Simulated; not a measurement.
Entries from a set of simulations; values are calculated unless marked as measured.

## Simulated STM of 1T-SnO2 on Pd(111)

The cell holds 25 atoms: 16 Pd, 6 O and 3 Sn. Cell: a = 5.577 Å, b = 5.577 Å, c = 27.827 Å, α = 90.0°, β = 90.0°, γ = 120.0°. Vacuum lies along c.

```yaml
method: plane-wave DFT, PBE-D3(BJ), built-in PAW; Tersoff-Hamann images (and 1 further level or step)
program: unnamed code
settings_of_one_run: cutoff 420 eV, 12×12×1 k-mesh, Fermi-Dirac occupations, smearing width 0.05 eV, surface 1T-SnO2 on Pd(111), biases (-0.2, -0.7, -1.5, 0.2, 0.7, 1.5) V, heights (3.5) Å, PAW set soft 2
cost: 4 runs, 6.5 min in all on 4 threads of Intel Xeon Platinum 8375C at 2.90GHz (Ice Lake), shared host (the runs of this entry)
notes: The program’s warnings: xc potential rough in thin density. The metal is strained in the plane to fit the layer, and one registry was run. Spin-orbit coupling is left out, which matters for the bands of elements this heavy.
work_function: 5.39 eV
filled_states_sample_bias_minus_0p2_v_setpoint_the_mean_density_at_3p5_a: corrugation 0.066 Å, highest over O
filled_states_sample_bias_minus_0p7_v_setpoint_the_mean_density_at_3p5_a: corrugation 0.049 Å, highest over O
filled_states_sample_bias_minus_1p5_v_setpoint_the_mean_density_at_3p5_a: corrugation 0.050 Å, highest over O
empty_states_sample_bias_plus_0p2_v_setpoint_the_mean_density_at_3p5_a: corrugation 0.054 Å, highest over O
empty_states_sample_bias_plus_0p7_v_setpoint_the_mean_density_at_3p5_a: corrugation 0.047 Å, highest over O
empty_states_sample_bias_plus_1p5_v_setpoint_the_mean_density_at_3p5_a: corrugation 0.055 Å, highest over O
```

The bright spots lie over O in the filled states and over O in the empty states, with corrugations from 0.047 to 0.066 Å. Between 3 and 5 Å the density falls as exp(−2κz) with κ from 1.13 to 1.24 Å⁻¹, so the current drops by a factor of 9.7 to 12 per ångström.

[Logs are printed without paths, hosts, clocks, repeated set-up lines and the standing remarks that a program may print on its own settings, such as how far it seeks lower states.]

[Hosts, paths, dates, database ids (printed as entryN), source tags and the programs' standing remarks are cut or masked in the printed files.]
